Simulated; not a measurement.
# Charge trapping in a frame of liquid HfO2 from 3173 K (135 atoms), part 2 of 4

Does an extra electron or hole in a frame of liquid HfO2 from 3173 K (135 atoms) stay spread out, or do the atoms trap it?

Kohn-Sham DFT, r2SCAN, PAW (set soft_1), plane waves.

The cell: 45 Hf and 90 O. The network of bonds at the start is that of the classical potential that made the cell. Sampling is at Γ alone, for a cell whose shortest periodic width is 12 Å. Spin–orbit coupling is left out. The liquid is relaxed first.

So far. Step 2 (Single point at the start): The r.m.s. force at the start is 1.8 eV/Å. Step 3 (Relaxation): The relaxation converged after 25 steps, 52.7 eV below its start, with a largest force component of 0.056 eV/Å.

### 5. An extra electron, atoms held

The electron count changes by one with the atoms held: a vertical process, on a uniform background, with spin and a narrow Fermi–Dirac smearing. Its energy against the neutral cell hangs on the program's zero of potential.

File input.yaml:

```yaml
crystal:
  lattice:
    - [12.4477, 0.0, 0.0]
    - [0.0, 12.4477, 0.0]
    - [0.0, 0.0, 12.4477]
  atoms:
    [... the 135 atom lines of step 4 ...]
total_charge: -1
kpoints:
  mp_grid: { grid: [1, 1, 1] }
hamiltonian:
  xc: r2scan
  pseudopotentials: { kind: paw, paw: { folder: soft_1 } }
scf:
  occupations: { method: fermi_dirac, width: 0.01 }
  lower_state_search: "off"
output:
  forces: true
  stress: true
  populations: true
  dos:
    method: { smearing: { sigma: 0.1 } }
    de: 0.1
    projected: { site_lists: { Hf: [Hf], O: [O] } }
  eigenvalues: true
  write_density: true
  write_potential: true
  volumetric_format: npy
magnetization:
  spin_polarized: true
  initial_magnetization: 1
```

On the command line:

```console
> dft run input.yaml --threads 32 --pin off --max-ram 143360MiB --backend cuda --events-out ev --progress --plain --runs-dir out
```

Numbers of over 12 decimals in the logs are rounded to 6 here.

What it wrote:

```text
[...]
Crystal: 135 atoms, lattice volume = 1928.712 Å³
Basis set: ecut = 500 eV, 49029 PW (Γ), exchange–correlation on 384×384×384 points (64 copies of the dense FFT grid, shifted against one another)
Bands: 1028, of which v1, the nominal top of the filled ones, is band 856 counted from 1 (855 counted from 0)
Symmetry: 1 space group operations
[...]
k-points: 1
[...]
Starting moments: Σ|m| = 1 μB on 135 of 135 sites
[...]
SCF iter   1: F=-759373.674931 eV  HF=-759442.772379 eV  |F-HF|=6.91e1  |Δ(HF+E_count)|=         —  Δρ=4.10e-2 (↑4.06e-2 ↓4.10e-2)  dr2=1.17e2  dr2_τ=1.73e0  dr2_m=2.42e-2  M=1.000 μB ∫|m|=1.038 μB  β_m=1.00  ethr=3.10e-3  ⟨swp⟩=6.0  Hψ=6358  notcnv=0  defer=276
[...]
spin=Collinear: Resta preconditioning applied to the charge; magnetization (m = ρ↑ − ρ↓) channel mixes plain (no charge-response kernel on spin).
SCF iter   2: F=-759405.794886 eV  HF=-759426.320961 eV  |F-HF|=2.05e1  |Δ(HF+E_count)|=         —  Δρ=2.78e-2 (↑2.78e-2 ↓2.78e-2)  dr2=5.64e1  dr2_τ=6.16e-1  dr2_m=1.49e-2  M=1.000 μB ∫|m|=1.081 μB  β_m=0.30  ethr=3.10e-3  ⟨swp⟩=2.0  Hψ=3553  notcnv=0  defer=311
[...]
SCF iter   3: F=-759413.035384 eV  HF=-759423.410763 eV  |F-HF|=1.04e1  |Δ(HF+E_count)|=    2.91e0  Δρ=2.03e-2 (↑2.02e-2 ↓2.03e-2)  dr2=3.16e1  dr2_τ=3.52e-1  dr2_m=3.81e-3  M=0.979 μB ∫|m|=1.061 μB  β_m=0.30  ethr=3.10e-3  ⟨swp⟩=2.0  Hψ=1787  notcnv=0  defer=311  κ⁻¹=1.0e0(r=1)
[...]
SCF iter   9: F=-759420.698041 eV  HF=-759420.694704 eV  |F-HF|=3.34e-3  |Δ(HF+E_count)|=   1.82e-2  Δρ=3.30e-4 (↑3.30e-4 ↓3.07e-4)  dr2=3.61e-3  dr2_τ=1.52e-4  dr2_m=6.96e-4  M=0.932 μB ∫|m|=1.015 μB  β_m=1.20  ethr=9.91e-7  ⟨swp⟩=5.0  Hψ=3808  notcnv=0  defer=321
[...]
spin-set hold released at iteration 9 (site moments contracting): the magnetisation degrees of freedom join the quasi-Newton model from the next iteration; the mixer history was flushed
SCF iter  10: F=-759420.697397 eV  HF=-759420.698819 eV  |F-HF|=1.42e-3  |Δ(HF+E_count)|=   4.11e-3  Δρ=2.77e-4 (↑2.77e-4 ↓1.97e-4)  dr2=5.74e-3  dr2_τ=5.57e-5  dr2_m=1.45e-4  M=0.954 μB ∫|m|=1.057 μB  β_m=1.20  ethr=2.11e-7  ⟨swp⟩=5.0  Hψ=3507  notcnv=0  defer=321  κ⁻¹=1.0e0(r=1)
[...]
SCF 1 converged in 21 iterations: F = -759420.714362 eV  dr2 = 4.62e-8
[...]
SCF converged after 21 iterations
[...]
Free energy (F): -759420.714362 eV
[...]
Internal energy: -759420.712328 eV  (E = F + TS)
E sigma→0 (E₀):  -759420.713345 eV
Entropy (-TS):   -0.002034 eV (-0.015 meV/atom)
Fermi energy:    13.239946 eV
[...]
Σ components = -759420.714362   (vs F -759420.714362, Δ=0.00e0)
--- Forces (eV/Å), atoms counted from 1 ---
[... 135 lines of forces left out ...]
  max |Σ_I F_I| component: 8.68e-5 eV/Å
--- Stress (GPa, compression-positive) ---
       -6.585132      -0.078886       0.329561
       -0.078886      -9.362223      -1.122393
        0.329562      -1.122394      -6.445731
  P = ⅓ Tr σ = -7.4644 GPa (-74.644 kbar)
--- Band table (eV) ---
[... left out ...]
--- Löwdin populations: 135 sites ---
  site symbol       q [e]    m [muB]
[... 135 lines, one an atom, left out ...]
  spilling = 0.002990 (of n_electrons = 1711.000000)
```

Run time: 8.4 s. Hardware: 1 × NVIDIA GB200 with 32 threads of Arm Neoverse V2, shared host; peak memory 3.6 GiB; 46 s of CPU time.

The program notes that the stability of the SCF solution was not settled.

An extra electron, atoms held: the energy stands 13.2 eV above that of the reference, with a moment of 0.96 μB.

The levels nearest the highest filled one (over half full), pooled over k-points and spins:

| level less the highest filled one (eV) | occupation |
| --- | --- |
| -4.22 | 1 |
| -4.09 | 1 |
| -4.09 | 1 |
| 0 | 0.979 |
| 0.0769 | 0.021 |
| 0.181 | 0 |
| 0.256 | 0 |
| 0.310 | 0 |

### 6. An extra electron, atoms relaxed

The atoms now respond to the charge; the energy gained comes from screening by the atoms, from trapping if the charge localises, and from any strain left in the reference.

input.yaml, the sections that differ from step 5:

```yaml
output:
  forces: true
relax:
  f_tol: 0.05
  max_steps: 90
# crystal, total_charge, kpoints, hamiltonian, scf, magnetization: as in step 5
```

What it wrote:

```text
[...]
Crystal: 135 atoms, lattice volume = 1928.712 Å³
Basis set: ecut = 500 eV, 49029 PW (Γ), exchange–correlation on 384×384×384 points (64 copies of the dense FFT grid, shifted against one another)
Bands: 1028, of which v1, the nominal top of the filled ones, is band 856 counted from 1 (855 counted from 0)
Symmetry: 1 space group operations
[...]
k-points: 1
[...]
Starting moments: Σ|m| = 1 μB on 135 of 135 sites
[...]
SCF iter   1: F=-759373.674965 eV  HF=-759442.772387 eV  |F-HF|=6.91e1  |Δ(HF+E_count)|=         —  Δρ=4.10e-2 (↑4.06e-2 ↓4.10e-2)  dr2=1.17e2  dr2_τ=1.73e0  dr2_m=2.42e-2  M=1.000 μB ∫|m|=1.038 μB  β_m=1.00  ethr=3.10e-3  ⟨swp⟩=6.0  Hψ=6358  notcnv=0  defer=276
[...]
SCF iter   3: F=-759413.035061 eV  HF=-759423.410705 eV  |F-HF|=1.04e1  |Δ(HF+E_count)|=    2.91e0  Δρ=2.03e-2 (↑2.02e-2 ↓2.03e-2)  dr2=3.16e1  dr2_τ=3.52e-1  dr2_m=3.82e-3  M=0.979 μB ∫|m|=1.061 μB  β_m=0.30  ethr=3.10e-3  ⟨swp⟩=2.0  Hψ=1787  notcnv=0  defer=311  κ⁻¹=1.0e0(r=1)
[...]
SCF iter   9: F=-759420.712685 eV  HF=-759420.709345 eV  |F-HF|=3.34e-3  |Δ(HF+E_count)|=   3.28e-2  Δρ=3.30e-4 (↑3.30e-4 ↓3.07e-4)  dr2=3.61e-3  dr2_τ=1.52e-4  dr2_m=6.96e-4  M=0.932 μB ∫|m|=1.015 μB  β_m=1.20  ethr=9.91e-7  ⟨swp⟩=3.5  Hψ=3953  notcnv=0  defer=321
[...]
SCF iter  10: F=-759420.711951 eV  HF=-759420.713370 eV  |F-HF|=1.42e-3  |Δ(HF+E_count)|=   4.02e-3  Δρ=2.77e-4 (↑2.77e-4 ↓1.97e-4)  dr2=5.74e-3  dr2_τ=5.58e-5  dr2_m=1.46e-4  M=0.954 μB ∫|m|=1.057 μB  β_m=1.20  ethr=2.11e-7  ⟨swp⟩=5.0  Hψ=3499  notcnv=0  defer=321  κ⁻¹=1.0e0(r=1)
[...]
SCF 1 converged in 15 iterations: F = -759420.714353 eV  dr2 = 4.14e-5
[...]
SCF 2 converged in 12 iterations: F = -759420.748448 eV  dr2 = 1.24e-6
[...]
relax step   3: F+E_penalty+E_count = -759420.76583532 eV  Δ(F+E_penalty+E_count) = -1.739e-2 eV  max|allowed force component| = 1.347e-1 eV/Å  Δτ_max = 0.0121 Å  (13 SCF iters, accepted)
[...]
relax step   5: F+E_penalty+E_count = -759420.85871633 eV  Δ(F+E_penalty+E_count) = -9.288e-2 eV  max|allowed force component| = 6.411e-1 eV/Å  Δτ_max = 0.0977 Å  (20 SCF iters, accepted)
[...]
relax step   7: F+E_penalty+E_count = -759421.06157545 eV  Δ(F+E_penalty+E_count) = -3.915e-2 eV  max|allowed force component| = 5.195e-1 eV/Å  Δτ_max = 0.0672 Å  (8 SCF iters, dr2 threshold 4.67e-5 eV, accepted)
[...]
relax step   9: F+E_penalty+E_count = -759421.14433937 eV  Δ(F+E_penalty+E_count) = -1.499e-2 eV  max|allowed force component| = 9.507e-2 eV/Å  Δτ_max = 0.0292 Å  (10 SCF iters, accepted)
[...]
relax step  11: F+E_penalty+E_count = -759421.16532063 eV  Δ(F+E_penalty+E_count) = -7.376e-3 eV  max|allowed force component| = 6.056e-2 eV/Å  Δτ_max = 0.0383 Å  (10 SCF iters, accepted)
[...]
relax step  12: F+E_penalty+E_count = -759421.16924749 eV  Δ(F+E_penalty+E_count) = -3.927e-3 eV  max|allowed force component| = 4.050e-2 eV/Å  Δτ_max = 0.0289 Å  (9 SCF iters, accepted)
[...]
SCF converged after 2 iterations
[...]
Free energy (F): -759421.169247 eV
[...]
Internal energy: -759421.169247 eV  (E = F + TS)
E sigma→0 (E₀):  -759421.169247 eV
Fermi energy:    12.668588 eV
[...]
Σ components = -759421.169247   (vs F -759421.169247, Δ=0.00e0)
--- Forces (eV/Å), atoms counted from 1 ---
[... 135 lines of forces left out ...]
  max |Σ_I F_I| component: 3.69e-4 eV/Å
--- Relaxed structure (12 steps of the walk, 11 accepted, 0 SCFs on fresh bases) ---
  F+E_penalty+E_count = -759421.16924749 eV   max|allowed force component| = 4.050e-2 eV/Å
  atoms:
[... 135 atom lines left out ...]
```

Elapsed: 37 s, on 1 × NVIDIA GB200 with 32 threads; peak memory 1.8 GiB; 97 s of CPU time.

The relaxation converged after 12 steps, 0.455 eV below its start, with a largest force component of 0.041 eV/Å.

An extra electron, atoms relaxed: the energy stands 12.8 eV above that of the reference, with a moment of 1.00 μB.

### 7. An extra electron, levels at the relaxed geometry

A single point at the new geometry gives levels and spin density.

input.yaml, the sections that differ from step 6:

```yaml
crystal:
  lattice:
    - [12.4477, 0.0, 0.0]
    - [0.0, 12.4477, 0.0]
    - [0.0, 0.0, 12.4477]
  atoms:
    - { symbol: Hf, position: [0.05833, 0.9778, 0.74345] }
    - { symbol: Hf, position: [0.832, 0.25441, 0.0678] }
    - { symbol: Hf, position: [0.37527, 0.15247, 0.26319] }
    - { symbol: Hf, position: [0.17098, 0.52819, 0.85288] }
    - { symbol: Hf, position: [0.02376, 0.25056, 0.79292] }
    - { symbol: Hf, position: [0.41462, 0.92599, 0.10343] }
    [... 123 atom lines left out ...]
    - { symbol: O, position: [0.19095, 0.57012, 0.47852] }
    - { symbol: O, position: [0.36263, 0.79664, 0.21121] }
    - { symbol: O, position: [0.22188, 0.95972, 0.69473] }
    - { symbol: O, position: [0.73455, 0.05646, 0.32119] }
    - { symbol: O, position: [0.72106, 0.43683, 0.57016] }
    - { symbol: O, position: [0.9763, 0.51613, 0.5913] }
output:
  forces: true
  stress: true
  populations: true
  dos:
    method: { smearing: { sigma: 0.1 } }
    de: 0.1
    projected: { site_lists: { Hf: [Hf], O: [O] } }
  eigenvalues: true
  write_density: true
  write_potential: true
  volumetric_format: npy
# total_charge, kpoints, hamiltonian, scf, magnetization: as in step 6
# relax: removed
```

What it wrote:

```text
[...]
Crystal: 135 atoms, lattice volume = 1928.712 Å³
Basis set: ecut = 500 eV, 49029 PW (Γ), exchange–correlation on 384×384×384 points (64 copies of the dense FFT grid, shifted against one another)
Bands: 1028, of which v1, the nominal top of the filled ones, is band 856 counted from 1 (855 counted from 0)
Symmetry: 1 space group operations
[...]
k-points: 1
[...]
Starting moments: Σ|m| = 1 μB on 135 of 135 sites
[...]
SCF iter   1: F=-759372.922597 eV  HF=-759443.561377 eV  |F-HF|=7.06e1  |Δ(HF+E_count)|=         —  Δρ=4.11e-2 (↑4.09e-2 ↓4.11e-2)  dr2=1.19e2  dr2_τ=1.75e0  dr2_m=1.24e-1  M=1.000 μB ∫|m|=1.129 μB  β_m=1.00  ethr=3.10e-3  ⟨swp⟩=6.0  Hψ=6337  notcnv=0  defer=283
[...]
SCF iter   3: F=-759413.954272 eV  HF=-759423.673415 eV  |F-HF|=9.72e0  |Δ(HF+E_count)|=    2.90e0  Δρ=2.00e-2 (↑2.00e-2 ↓2.00e-2)  dr2=3.04e1  dr2_τ=3.42e-1  dr2_m=8.66e-3  M=1.000 μB ∫|m|=1.153 μB  β_m=0.30  ethr=3.10e-3  ⟨swp⟩=2.0  Hψ=1760  notcnv=0  defer=325  κ⁻¹=1.0e0(r=1)
[...]
SCF iter   8: F=-759421.162440 eV  HF=-759421.152109 eV  |F-HF|=1.03e-2  |Δ(HF+E_count)|=   3.49e-2  Δρ=3.75e-4 (↑3.75e-4 ↓3.51e-4)  dr2=6.61e-3  dr2_τ=1.75e-4  dr2_m=5.70e-4  M=1.000 μB ∫|m|=1.080 μB  β_m=1.20  ethr=1.28e-6  ⟨swp⟩=4.0  Hψ=3481  notcnv=0  defer=329
[...]
SCF iter   9: F=-759421.153352 eV  HF=-759421.148160 eV  |F-HF|=5.19e-3  |Δ(HF+E_count)|=   3.95e-3  Δρ=2.61e-4 (↑2.61e-4 ↓2.56e-4)  dr2=4.54e-3  dr2_τ=7.61e-5  dr2_m=1.65e-5  M=1.000 μB ∫|m|=1.079 μB  β_m=1.20  ethr=3.87e-7  ⟨swp⟩=3.5  Hψ=4067  notcnv=0  defer=329  κ⁻¹=1.0e0(r=1)
[...]
SCF 1 converged in 19 iterations: F = -759421.169243 eV  dr2 = 2.38e-8
[...]
SCF converged after 19 iterations
[...]
Free energy (F): -759421.169243 eV
[...]
Internal energy: -759421.169243 eV  (E = F + TS)
E sigma→0 (E₀):  -759421.169243 eV
Fermi energy:    12.668793 eV
[...]
--- Forces (eV/Å), atoms counted from 1 ---
[... 135 lines of forces left out ...]
  max |Σ_I F_I| component: 7.66e-5 eV/Å
--- Stress (GPa, compression-positive) ---
       -6.241664      -0.011389       0.225718
       -0.011391      -9.150478      -1.213801
        0.225720      -1.213800      -6.230196
  P = ⅓ Tr σ = -7.2074 GPa (-72.074 kbar)
--- Band table (eV) ---
[... left out ...]
--- Löwdin populations: 135 sites ---
  site symbol       q [e]    m [muB]
[... 135 lines, one an atom, left out ...]
  spilling = 0.002979 (of n_electrons = 1711.000000)
```

Elapsed: 8.7 s, on 1 × NVIDIA GB200 with 32 threads; peak memory 3.6 GiB; 46 s of CPU time.

An extra electron, levels at the relaxed geometry: the energy stands 12.8 eV above that of the reference, with a moment of 1.00 μB.

The surroundings of Hf41, which holds the most spin, nearest first, numbered as they follow in the input and with coordinates relative to it.

| atom | x | y | z | distance (Å) | Löwdin charge (e) | moment (μB) |
| --- | --- | --- | --- | --- | --- | --- |
| Hf41 | 0.00 | 0.00 | 0.00 | 0.00 | 1.33 | 0.16 |
| O125 | 1.59 | 0.66 | -0.98 | 1.98 | -0.70 | -0.01 |
| O64 | 0.22 | -2.00 | -0.55 | 2.09 | -0.70 | 0.01 |
| O92 | -1.11 | 0.81 | 1.70 | 2.19 | -0.73 | 0.01 |
| O131 | -1.23 | 1.75 | -0.69 | 2.25 | -0.72 | 0.01 |
| O56 | -2.32 | -0.75 | -0.34 | 2.46 | -0.72 | 0.01 |
| O129 | 1.51 | -1.41 | 1.57 | 2.60 | -0.70 | 0.01 |
| Hf36 | -2.16 | 0.27 | -2.16 | 3.06 | 1.38 | 0.05 |
| O100 | -0.68 | 1.33 | -3.10 | 3.44 | -0.71 | 0.02 |
| Hf19 | 0.65 | -3.26 | 1.02 | 3.48 | 1.54 | 0.00 |
| O90 | -1.27 | -1.38 | -2.94 | 3.49 | -0.69 | 0.02 |
| Hf25 | -2.35 | 2.50 | 0.93 | 3.55 | 1.50 | 0.00 |

The distance from Hf41 to O131 changes most, from 2.48 Å in the neutral cell to 2.25 Å.

The levels nearest the highest filled one (over half full), pooled over k-points and spins:

| level less the highest filled one (eV) | occupation |
| --- | --- |
| -3.12 | 1 |
| -2.95 | 1 |
| -2.95 | 1 |
| 0 | 1 |
| 1.14 | 0 |
| 1.15 | 0 |
| 1.40 | 0 |
| 1.41 | 0 |

### 8. Neutral at the geometry of the electron

The neutral cell at the new geometry gives the energy of that geometry without the charge.

input.yaml, the sections that differ from step 7:

```yaml
crystal:
  lattice:
    - [12.4477, 0.0, 0.0]
    - [0.0, 12.4477, 0.0]
    - [0.0, 0.0, 12.4477]
  atoms:
    [... the 135 atom lines of step 7 ...]
scf:
  occupations: { method: fixed }
output:
  forces: true
  stress: true
  populations: true
  dos:
    method: { smearing: { sigma: 0.1 } }
    de: 0.1
    projected: { site_lists: { Hf: [Hf], O: [O] } }
  eigenvalues: true
# kpoints, hamiltonian: as in step 7
# total_charge: removed
# magnetization: removed
```

What it wrote:

```text
[...]
GPU FFT provider: cuFFT
GPU libraries: cuBLAS 13.8.1, cuFFT 12.4.0, cuSOLVER 12.3.2
[...]
Crystal: 135 atoms, lattice volume = 1928.712 Å³
Basis set: ecut = 500 eV, 49029 PW (Γ), exchange–correlation on 384×384×384 points (64 copies of the dense FFT grid, shifted against one another)
Bands: 1026, of which v1, the nominal top of the filled ones, is band 855 counted from 1 (854 counted from 0)
Symmetry: 1 space group operations
[...]
k-points: 1
[...]
GPU buffer pool allocated for 884736 grid points (all kernels)
[...]
SCF iter   1: F=—  HF=-759458.802965 eV  |F-HF|=—  |Δ(HF+E_count)|=         —  Δρ=8.37e-2  dr2=1.24e2  dr2_τ=6.99e0  ethr=3.10e-3  ⟨swp⟩=5.0  Hψ=2955  notcnv=0  defer=167
[...]
SCF iter  14: F=-759432.974340 eV  HF=-759432.974340 eV  |F-HF|=4.31e-8  |Δ(HF+E_count)|=   2.82e-8  Δρ=1.28e-6  dr2=3.84e-8  dr2_τ=3.47e-9  ethr=5.85e-12  ⟨swp⟩=13.0  Hψ=5305  notcnv=0
SCF 1 converged in 14 iterations: F = -759432.974340 eV  dr2 = 3.84e-8
[...]
SCF converged after 14 iterations
Free energy (F): -759432.974340 eV
[...]
Internal energy: -759432.974340 eV  (E = F + TS)
E sigma→0 (E₀):  -759432.974340 eV
Fermi energy:    9.213733 eV
[...]
--- Forces (eV/Å), atoms counted from 1 ---
[... 135 lines of forces left out ...]
  max |Σ_I F_I| component: 1.01e-4 eV/Å
--- Stress (GPa, compression-positive) ---
       -6.149115       0.098644       0.455071
        0.098644      -9.371030      -1.326177
        0.455073      -1.326177      -5.968066
  P = ⅓ Tr σ = -7.1627 GPa (-71.627 kbar)
--- Band table (eV) ---
[... left out ...]
--- Löwdin populations: 135 sites ---
  site symbol       q [e]
[... 135 lines, one an atom, left out ...]
  spilling = 0.002962 (of n_electrons = 1710.000000)
```

Elapsed: 3.8 s, on 1 × NVIDIA GB200 with 32 threads; peak memory 1.8 GiB.

That memory is the host's; the program planned 8.1 GiB on the GPU.

Neutral at the geometry of the electron: the energy stands 0.952 eV above that of the reference.

### 9. HSE06, an extra electron at its relaxed geometry

A hybrid functional cuts the self-interaction that spreads charges out.

This step: Kohn-Sham DFT, HSE06, PAW (set soft_1), plane waves.

input.yaml, the sections that differ from step 8:

```yaml
total_charge: -1
hamiltonian:
  xc: hse06
  pseudopotentials: { kind: paw, paw: { folder: soft_1 } }
scf:
  occupations: { method: fermi_dirac, width: 0.01 }
  lower_state_search: "off"
magnetization:
  spin_polarized: true
  initial_magnetization: 1
# crystal, kpoints, output: as in step 8
```

What it wrote:

```text
Warning: output.stress: scf.convergence.dr2_threshold = 1e-7 eV (the SCF's general default) is looser than the 1.6e-9 eV advised for a printed stress (1e-10 eV for each atom of the cell: 135, of which 16 are counted). What an SCF threshold leaves in a stress goes as its square root, and in the free energy as the threshold itself, and one threshold admits the most on a small cell: [...]
Warning: output.stress: scf.exx.energy_threshold = 1e-6 eV is looser than the 1.6e-7 eV advised for a stress under a hybrid functional (1e-8 eV for each atom of the cell: 135, of which 16 are counted). Every SCF of the exchange loop can meet its threshold on dr2 while the loop round them stops early: [...]
[...]
Crystal: 135 atoms, lattice volume = 1928.712 Å³
Basis set: ecut = 420 eV, 37561 PW (Γ), exchange–correlation on 180×180×180 points (8 copies of the dense FFT grid, shifted against one another)
Bands: 1028, of which v1, the nominal top of the filled ones, is band 856 counted from 1 (855 counted from 0)
Symmetry: 1 space group operations
[...]
k-points: 1
[...]
Starting moments: Σ|m| = 1 μB on 135 of 135 sites
[...]
hybrid outer 1: dexx = +8.962e-1 eV, tail = 2.12e-2 eV
[...]
SCF 3 converged in 10 iterations: F = -758770.519562 eV  dr2 = 2.60e-10
[...]
hybrid outer 2: dexx = +1.162e-4 eV, tail = 2.76e-6 eV, Δε = 1.26e-2 eV (about 3.41e-4 eV left of the loop's levels), ΔF = 5.59e-2 eV/Å (tail 1.22e-2)
[...]
SCF 4 converged in 5 iterations: F = -758770.519545 eV  dr2 = 3.93e-10
[...]
Free energy (F): -758770.519545 eV
Frozen-core exchange: fock
[...]
Internal energy: -758770.519545 eV  (E = F + TS)
E sigma→0 (E₀):  -758770.519545 eV
Fermi energy:    12.761404 eV
[...]
Σ components = -758770.519545   (vs F -758770.519545, Δ=-1.16e-10)
--- Forces (eV/Å), atoms counted from 1 ---
[... 135 lines of forces left out ...]
  max |Σ_I F_I| component: 1.16e-4 eV/Å
--- Stress (GPa, compression-positive) ---
       -6.021199       0.008450       0.235870
        0.008450      -8.943100      -1.244101
        0.235870      -1.244101      -5.958408
  P = ⅓ Tr σ = -6.9742 GPa (-69.742 kbar)
--- Band table (eV) ---
[... left out ...]
--- Löwdin populations: 135 sites ---
  site symbol       q [e]    m [muB]
[... 135 lines, one an atom, left out ...]
  spilling = 0.003183 (of n_electrons = 1711.000000)
```

It took 74 s on 1 × NVIDIA GB200 with 32 threads; peak memory 11 GiB.

The program notes that the exchange threshold is loose for the stress and the SCF threshold is loose for the stress.

The levels nearest the highest filled one (over half full), pooled over k-points and spins:

| level less the highest filled one (eV) | occupation |
| --- | --- |
| -3.63 | 1 |
| -3.45 | 1 |
| -3.45 | 1 |
| 0 | 1 |
| 1.66 | 0 |
| 1.68 | 0 |
| 1.99 | 0 |
| 2.01 | 0 |

(Continued in part 3 of 4.)

[Logs are printed without paths, hosts, clocks, repeated set-up lines and the standing remarks that a program may print on its own settings, such as how far it seeks lower states.]

[Hosts, paths, dates, database ids (printed as entryN), source tags and the programs' standing remarks are cut or masked in the printed files.]
